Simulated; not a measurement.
# Structural relaxation of twisted fluorographene monolayer on bilayer, 27.80° (156 atoms), part 2 of 2

How does twisted fluorographene monolayer on bilayer, 27.80° (156 atoms) relax, and what do bonds, charges and levels look like afterwards?

Kohn-Sham DFT, RPBE+D3(BJ), PAW (set soft_2), plane waves.

The cell: 78 C and 78 F. The Brillouin zone is sampled at Γ only, in a cell whose shortest periodic width is 8 Å.

So far. Step 3 (Relaxation): The relaxation changed the energy by -4.76 meV/atom, and atoms moved by 0.02 Å r.m.s., 0.044 Å at most.

### Step 5. Single point at the relaxed geometry

One more single point at the end of the walk gives the fuller output and checks the residual forces.

File input.yaml:

```yaml
crystal:
  lattice:
    - [9.3744, 0.0, 0.0]
    - [-4.6872, 8.11847, 0.0]
    - [0.0, 0.0, 31.44]
  atoms:
    - { symbol: C, position: [0.12804, 0.17934, 0.31426] }
    - { symbol: C, position: [0.17931, 0.05112, 0.2986] }
    - { symbol: F, position: [0.12806, 0.17932, 0.35799] }
    - { symbol: F, position: [0.17931, 0.05118, 0.25485] }
    - { symbol: C, position: [0.20491, 0.48705, 0.31426] }
    - { symbol: C, position: [0.25619, 0.35886, 0.29861] }
    - { symbol: F, position: [0.20497, 0.48704, 0.35799] }
    - { symbol: F, position: [0.25624, 0.35885, 0.25487] }
    - { symbol: C, position: [0.28185, 0.79475, 0.31424] }
    - { symbol: C, position: [0.33311, 0.66654, 0.2986] }
    - { symbol: F, position: [0.28186, 0.79478, 0.35797] }
    - { symbol: F, position: [0.33313, 0.66651, 0.25485] }
    - { symbol: C, position: [0.35881, 0.10242, 0.31424] }
    - { symbol: C, position: [0.41011, 0.97423, 0.29858] }
    - { symbol: F, position: [0.35882, 0.10234, 0.35798] }
    - { symbol: F, position: [0.41013, 0.97426, 0.25484] }
    - { symbol: C, position: [0.4357, 0.41013, 0.31427] }
    - { symbol: C, position: [0.48696, 0.28191, 0.29861] }
    - { symbol: F, position: [0.43575, 0.41015, 0.358] }
    - { symbol: F, position: [0.487, 0.28191, 0.25485] }
    - { symbol: C, position: [0.51258, 0.71779, 0.31425] }
    - { symbol: C, position: [0.5639, 0.58962, 0.29861] }
    - { symbol: F, position: [0.51265, 0.71783, 0.35798] }
    - { symbol: F, position: [0.56394, 0.58959, 0.25486] }
    - { symbol: C, position: [0.58959, 0.02551, 0.31424] }
    - { symbol: C, position: [0.64084, 0.89726, 0.29859] }
    - { symbol: F, position: [0.58962, 0.0255, 0.35797] }
    - { symbol: F, position: [0.64083, 0.89724, 0.25484] }
    - { symbol: C, position: [0.66646, 0.33318, 0.31425] }
    - { symbol: C, position: [0.71778, 0.20499, 0.29859] }
    - { symbol: F, position: [0.66652, 0.33315, 0.35798] }
    - { symbol: F, position: [0.71781, 0.20496, 0.25484] }
    [... 118 atom lines left out ...]
    - { symbol: F, position: [0.97427, 0.41035, 0.74551] }
    - { symbol: F, position: [0.02551, 0.5898, 0.64236] }
    - { symbol: C, position: [0.8974, 0.64107, 0.70176] }
    - { symbol: C, position: [0.94875, 0.82056, 0.68612] }
    - { symbol: F, position: [0.89733, 0.64102, 0.74551] }
    - { symbol: F, position: [0.94867, 0.82058, 0.64238] }
kpoints:
  mp_grid: { grid: [1, 1, 1] }
hamiltonian:
  xc: rpbe
  dispersion: d3bj
scf:
  occupations: { method: fixed }
output:
  forces: true
  populations: true
  dos:
    method: { smearing: { sigma: 0.08 } }
    de: 0.1
    projected:
      site_lists:
        C: [C]
        F: [F]
        layer_1: [0, 1, 2, 3, 4, 5, 6, 7, 8, 9, 10, 11, 12, 13, 14, 15, 16, 17, 18, 19, 20, 21, 22, 23, 24, 25, 26, 27, 28, 29, 30, 31, 32, 33, 34, 35, 36, 37, 38, 39, 40, 41, 42, 43, 44, 45, 46, 47, 48, 49, 50, 51]
        layer_2: [52, 53, 54, 55, 56, 57, 58, 59, 60, 61, 62, 63, 64, 65, 66, 67, 68, 69, 70, 71, 72, 73, 74, 75, 76, 77, 78, 79, 80, 81, 82, 83, 84, 85, 86, 87, 88, 89, 90, 91, 92, 93, 94, 95, 96, 97, 98, 99, 100, 101, 102, 103]
        layer_3: [104, 105, 106, 107, 108, 109, 110, 111, 112, 113, 114, 115, 116, 117, 118, 119, 120, 121, 122, 123, 124, 125, 126, 127, 128, 129, 130, 131, 132, 133, 134, 135, 136, 137, 138, 139, 140, 141, 142, 143, 144, 145, 146, 147, 148, 149, 150, 151, 152, 153, 154, 155]
  eigenvalues: true
  write_density: true
  write_potential: true
  volumetric_format: npy
```

On the command line:

```sh
$ dft run input.yaml --threads 4 --pin off --max-ram 8192MiB --backend cpu --events-out ev --progress --plain --runs-dir out
```

Numbers of over 12 decimals in the logs are rounded to 6 here.

What it wrote:

```text
[...]
Crystal: 156 atoms, lattice volume = 2392.766 Å³
Basis set: ecut = 420 eV, 46761 PW (Γ), exchange–correlation on 128×128×432 points (8 copies of the dense FFT grid, shifted against one another)
Bands: 585, of which v1, the nominal top of the filled ones, is band 429 counted from 1 (428 counted from 0)
Symmetry: 1 space group operations
[...]
k-points: 1
[...]
SCF iter   1: F=—  HF=-82835.504858 eV  |F-HF|=—  |Δ(HF+E_count)|=         —  Δρ=8.00e-3  dr2=7.24e-1  ethr=1.77e-3  ⟨swp⟩=6.0  Hψ=2405  notcnv=0  defer=153
[...]
SCF iter   9: F=-82835.347919 eV  HF=-82835.347919 eV  |F-HF|=7.38e-9  |Δ(HF+E_count)|=   5.45e-8  Δρ=9.01e-7  dr2=1.28e-8  ethr=1.17e-11  ⟨swp⟩=11.0  Hψ=3978  notcnv=0
SCF 1 converged in 9 iterations: F = -82835.347919 eV  dr2 = 1.28e-8
[...]
SCF converged after 9 iterations
Free energy (F): -82835.347919 eV
[...]
Internal energy: -82835.347919 eV  (E = F + TS)
E sigma→0 (E₀):  -82835.347919 eV
Fermi energy:    -0.645426 eV
[...]
--- Forces (eV/Å), atoms counted from 1 ---
  atom   1  C     -0.00621272    -0.00209018    -0.01240824
  atom   2  C     -0.00233444     0.00795075     0.00007964
  atom   3  F     -0.00152845     0.00047830     0.00865931
  atom   4  F      0.00213696    -0.00212799    -0.00102386
  atom   5  C     -0.00007660    -0.00013136    -0.01263650
  atom   6  C      0.01160330    -0.00504068     0.01189547
  atom   7  F     -0.00361715     0.00101462     0.00985083
  atom   8  F     -0.00067115     0.00082787    -0.00910169
  atom   9  C      0.00106999    -0.00220584    -0.01209875
  atom  10  C      0.00387322    -0.00461829     0.00393605
  atom  11  F      0.00184225    -0.00146913     0.01044265
  atom  12  F     -0.00084269     0.00058907     0.00003562
  atom  13  C     -0.00155156    -0.00510068    -0.00030581
  atom  14  C     -0.00697127     0.00136185     0.01323465
[...]
atom 155  F     -0.00051891     0.00176367    -0.00035875
  atom 156  F      0.00306864    -0.00174839     0.00219312
  max |Σ_I F_I| component: 6.21e-4 eV/Å
--- Band table (eV) ---
[...]
--- Löwdin populations: 156 sites ---
  site symbol       q [e]
     0      C      3.7079
     1      C      3.7069
     2      F      7.2179
[...]
155      F      7.2181
  spilling = 0.006739 (of n_electrons = 858.000000)
```

Elapsed: 75 s, on 4 threads of AMD EPYC 7R43, shared host; peak memory 3.5 GiB.

Read from the output:

| Quantity | Value |
| --- | --- |
| free energy | -82835.3479 eV |
| free energy per atom | -530.9958 eV/atom |
| SCF cycles | 9 |
| r.m.s. force component | 0.00482 eV/Å |
| longest force | 0.01871 eV/Å |
| Fermi energy | -0.6454 eV |
| gap (highest filled to lowest empty level) | 3.127 eV |
| potential in mid-vacuum, over the Fermi level | 7.58 eV |
| potential 4.5 Å over the upper face | 7.578 eV |
| potential 4.5 Å under the lower face | 7.58 eV |
| spilling of the projection | 0.006739 |

Löwdin charges by element (they lack the spilled electrons, 0.037 e an atom on average):

```csv
element,coordination,atoms,mean charge (e),spread,least,most
C,all,78,0.292,4.0e-4,0.292,0.293
F,all,78,-0.218,4.0e-4,-0.219,-0.218
```

By region:

```csv
region,atoms,mean length of the force (eV/Å)
layer 1,52,0.008
layer 2,52,0.007
layer 3,52,0.007
```

States in the cell by windows of 1 eV, zero at the Fermi level; the larger projections on atomic orbitals stand beside the total:

```csv
from (eV),to (eV),total,F p,layer 3,layer 1,layer 2,C p
-10,-9,4.2,2.8,1.4,1.4,1.2,0.5
-9,-8,47.9,27.3,15.5,15.5,16.4,10.3
-8,-7,97.9,42.3,32.5,32.6,31.9,47.8
-7,-6,75.4,48.6,25.1,25.1,24.8,23.8
-6,-5,38.6,16.5,12.7,12.7,13.0,21.2
-5,-4,67.0,56.6,21.9,22.0,22.8,8.0
-4,-3,136.4,125.3,45.5,45.4,44.6,6.9
-3,-2,71.2,54.8,23.5,23.5,23.5,12.9
-2,-1,37.3,23.7,12.4,12.4,12.3,13.1
-1,0,8.0,3.2,2.6,2.6,2.7,4.7
0,1,4.0,1.6,1.4,1.4,1.3,2.4
1,2,0.0,0.0,0.0,0.0,0.0,0.0
2,3,0.1,0.0,0.0,0.0,0.0,0.0
3,4,5.9,1.3,1.9,1.9,1.9,3.7
4,5,0.0,0.0,0.0,0.0,0.0,0.0
```

The curve was stored every 0.100 eV, coarse against its broadening of 0.08 eV, so these counts are rough.

With fixed occupations the program's Fermi level is the highest filled level; weight inside the gap is the broadening of levels at its edges.

Between -26 and -10 eV lie 270 more states.

The levels nearest the highest filled one (over half full), pooled over k-points and spins:

```csv
level less the highest filled one (eV),occupation
-0.0066,2
-0.0065,2
-0.0025,2
-0.0021,2
-3.0e-4,2
0,2
3.13,0
3.28,0
3.47,0
5.20,0
5.20,0
5.20,0
```

Planar average of the electrostatic potential energy along the normal, with the Fermi level as zero, after a running mean with a triangular window 4 Å wide at its base:

```csv
height (Å),potential energy (eV)
0.0,7.58
0.9,7.58
1.7,7.58
2.6,7.58
3.6,7.58
4.5,7.58
5.4,7.55
6.3,6.71
7.1,3.94
8.0,-1.56
8.9,-7.10
9.9,-9.18
10.8,-4.90
11.6,1.06
12.5,4.02
13.4,2.69
14.3,-2.94
15.1,-8.08
16.2,-8.55
17.0,-3.67
17.9,2.22
18.8,4.21
19.6,2.02
20.5,-3.90
21.4,-8.68
22.4,-7.91
23.3,-2.67
24.2,3.18
25.0,6.35
25.9,7.52
26.8,7.58
27.7,7.58
28.7,7.58
29.5,7.58
30.4,7.58
31.3,7.58
```

Valence density in the ca plane at fractional y = 0.051, with atoms of C and F within 0.2 Å of it. It is the smooth field of the valence electrons, not physical close to the nuclei.

Values in units of 1e0 e/Å³, 13 rows by 16 columns, each cell a mean:
```
0.7 0.9 0.8 0.2 0.1 1.2 0.6 0.6 0.1 0.1 0.0 0.0 0.0 0.0 0.0 0.0
0.4 0.7 0.8 0.2 0.2 7.1 1.8 1.0 0.1 0.0 0.0 0.0 0.0 0.0 0.0 0.0
1.2 0.7 0.1 0.0 0.1 1.5 0.8 1.0 0.6 0.3 0.0 0.0 0.0 0.0 0.0 0.0
1.2 0.7 0.1 0.0 0.0 0.1 0.4 1.3 2.6 1.1 0.0 0.0 0.0 0.0 0.0 0.0
0.2 0.2 0.1 0.0 0.1 0.8 0.6 1.0 0.6 0.3 0.0 0.0 0.0 0.0 0.0 0.0
0.2 0.2 0.1 0.0 0.1 0.9 0.6 0.6 0.2 0.1 0.0 0.0 0.0 0.0 0.0 0.0
0.6 0.8 0.8 0.2 0.0 0.1 0.4 1.3 3.0 1.3 0.0 0.0 0.0 0.0 0.0 0.0
0.4 0.7 0.9 0.2 0.0 0.1 0.3 1.3 3.5 1.5 0.0 0.0 0.0 0.0 0.0 0.0
0.2 0.2 0.1 0.0 0.0 0.1 0.1 0.3 0.2 0.1 0.0 0.0 0.0 0.0 0.0 0.0
0.4 0.7 1.2 0.3 0.0 0.1 0.1 0.2 0.1 0.1 0.0 0.0 0.0 0.0 0.0 0.0
0.6 1.6 6.9 1.3 0.1 0.8 0.6 0.9 0.4 0.2 0.0 0.0 0.0 0.0 0.0 0.0
0.7 1.0 1.5 0.3 0.1 0.8 0.6 0.6 0.2 0.1 0.0 0.0 0.0 0.0 0.0 0.0
1.2 0.7 0.1 0.0 0.0 0.1 0.1 0.2 0.1 0.1 0.0 0.0 0.0 0.0 0.0 0.0
```
Columns run along c (16.0 Å, from fractional 0.47 to 0.98 of the cell), rows up along a (9.4 Å). Atoms in or near the plane, at fractional coordinates: C at (0.51, 0.18), F at (0.55, 0.18), C at (0.69, 0.87), F at (0.64, 0.87).

Electrostatic potential energy in the ca plane at fractional y = 0.051, with atoms of C and F within 0.2 Å of it. With pseudopotentials it is smooth inside the atoms' cores, unlike the true potential.

Values in eV, 13 rows by 16 columns, each cell a mean:
```
  7   7   7   7   7   7   6  -2  -6  -5   3   6   7  -1  -5 -14
  7   7   7   7   7   7   6  -2  -7  -8   2   6   7   5   0 -10
  7   7   7   7   7   7   7   5   1  -1   4   6   6 -22 -21 -18
  7   7   7   7   7   7   7   5   1  -1   3   6   6 -24 -23 -19
  7   7   7   7   7   7   7   5  -3 -27 -22  -4   7   5   0  -1
  7   7   7   7   7   7   7   5  -4 -30 -24  -6   7   5   1   0
  7   7   7   7   7   7   6  -1  -6  -6   3   6   7   4  -2 -10
  7   7   7   7   7   7   6  -4  -8 -11  -1   5   7   5   0 -11
  7   7   7   7   7   7   7   5  -3 -31 -23  -4   7   5   1   0
  7   7   7   7   7   7   6  -6  -9 -13  -2   5   7   5   0 -12
  7   7   7   7   7   7   3 -38 -34 -22   4   7   7   6  -4 -39
  7   7   7   7   7   7   6  -9 -10  -8   3   6   7   1  -4 -18
  7   7   7   7   7   7   7   5   1   0   4   6   6 -24 -22 -20
```
Columns run along c (16.0 Å, from fractional 0.02 to 0.53 of the cell; values clipped at the 3rd and 97th percentile), rows up along a (9.4 Å). Atoms in or near the plane, at fractional coordinates: C at (0.30, 0.18), F at (0.25, 0.18), C at (0.51, 0.18).

Mean Löwdin charges: C +0.29, F -0.22 e (they miss 0.67 % of the electrons, so they add up to more than the cell's charge). Charges this small depend on the projection, at times even in sign. The largest share in the top eV of filled states is C p (59 % of the projected weight), and in the lowest eV of empty states C p (64 % of the projected weight). The potential stands 7.58 eV above the highest filled level over the upper face and 7.58 eV under the lower one, a reading of the ionisation potential at this level on the run's k-points.

Local excerpt of 18 atoms (numbers count through the whole input) about F112, picked at random; x, y, z are measured from there.

```csv
atom,x,y,z,distance (Å),bonds,Löwdin charge (e)
F112,0.00,0.00,0.00,0.00,1,-0.22
C110,0.00,0.00,1.38,1.38,4,0.29
C117,-1.44,0.42,1.87,2.39,4,0.29
C109,0.36,-1.46,1.87,2.40,4,0.29
C153,1.08,1.04,1.87,2.40,4,0.29
F124,-2.52,-0.62,0.00,2.60,1,-0.22
F116,-0.72,-2.50,0.00,2.60,1,-0.22
F120,-1.80,1.87,0.00,2.60,1,-0.22
F156,0.72,2.50,0.00,2.60,1,-0.22
F108,1.80,-1.87,0.00,2.60,1,-0.22
F152,2.52,0.62,0.00,2.60,1,-0.22
C118,-1.80,1.87,1.37,2.94,4,0.29
C122,-2.52,-0.62,1.37,2.94,4,0.29
C114,-0.72,-2.50,1.37,2.94,4,0.29
C154,0.72,2.50,1.38,2.94,4,0.29
C150,2.53,0.62,1.37,2.94,4,0.29
C106,1.80,-1.87,1.38,2.94,4,0.29
F83,0.72,0.00,-2.88,2.96,1,-0.22
```

The column of bonds counts only the pairs C-C within 1.85 Å, C-F within 1.62 Å; other neighbours, such as metal atoms beside each other in a compound, aren't counted, and periodic images can show an atom twice.

### Step 6. Outcome

```
energy change in the relaxation                  : -4.759 meV/atom
r.m.s. displacement                              : 0.02 Å
largest displacement                             : 0.044 Å
free energy per atom                             : -530.9958 eV/atom
r.m.s. force component                           : 0.00482 eV/Å
gap (highest filled to lowest empty level) : 3.127 eV
potential in mid-vacuum, over the Fermi level    : 7.58 eV
wall time of the 3 DFT runs                      : 3.9 min
```

**Reading.** Relaxation lowers the energy by 4.76 meV/atom and moves atoms by 0.02 Å r.m.s.; the r.m.s. force component goes from 0.40 to 0.0048 eV/Å, and the gap from 3.04 to 3.13 eV. By the final cutoffs no bond was broken or made. The r.m.s. move is of the size of the random displacements put into the start (0.017 Å r.m.s. in three dimensions). First to last step the energy falls by 0.742 eV; the largest move, 0.044 Å, is that of C37. The C-F bonds go from 1.377 Å (spread 0.014) to 1.375 Å (spread 0.000). Counting bonds as in the table, all C atoms have 4 and all F atoms have 1 bonded neighbour. Filled and empty levels are parted by 3.13 eV at Γ alone; the mesh holds the band edges only if they fold onto it, so the gap at this level can be narrower or closed, while semilocal functionals tend to narrow gaps against experiment. The potential stands 7.58 eV above the highest filled level over the upper face and 7.58 eV under the lower one, a reading of the ionisation potential at this level on the run's k-points.

[Logs are printed without paths, hosts, clocks, repeated set-up lines and the standing remarks that a program may print on its own settings, such as how far it seeks lower states.]

[Hosts, paths, dates, database ids (printed as entryN), source tags and the programs' standing remarks are cut or masked in the printed files.]
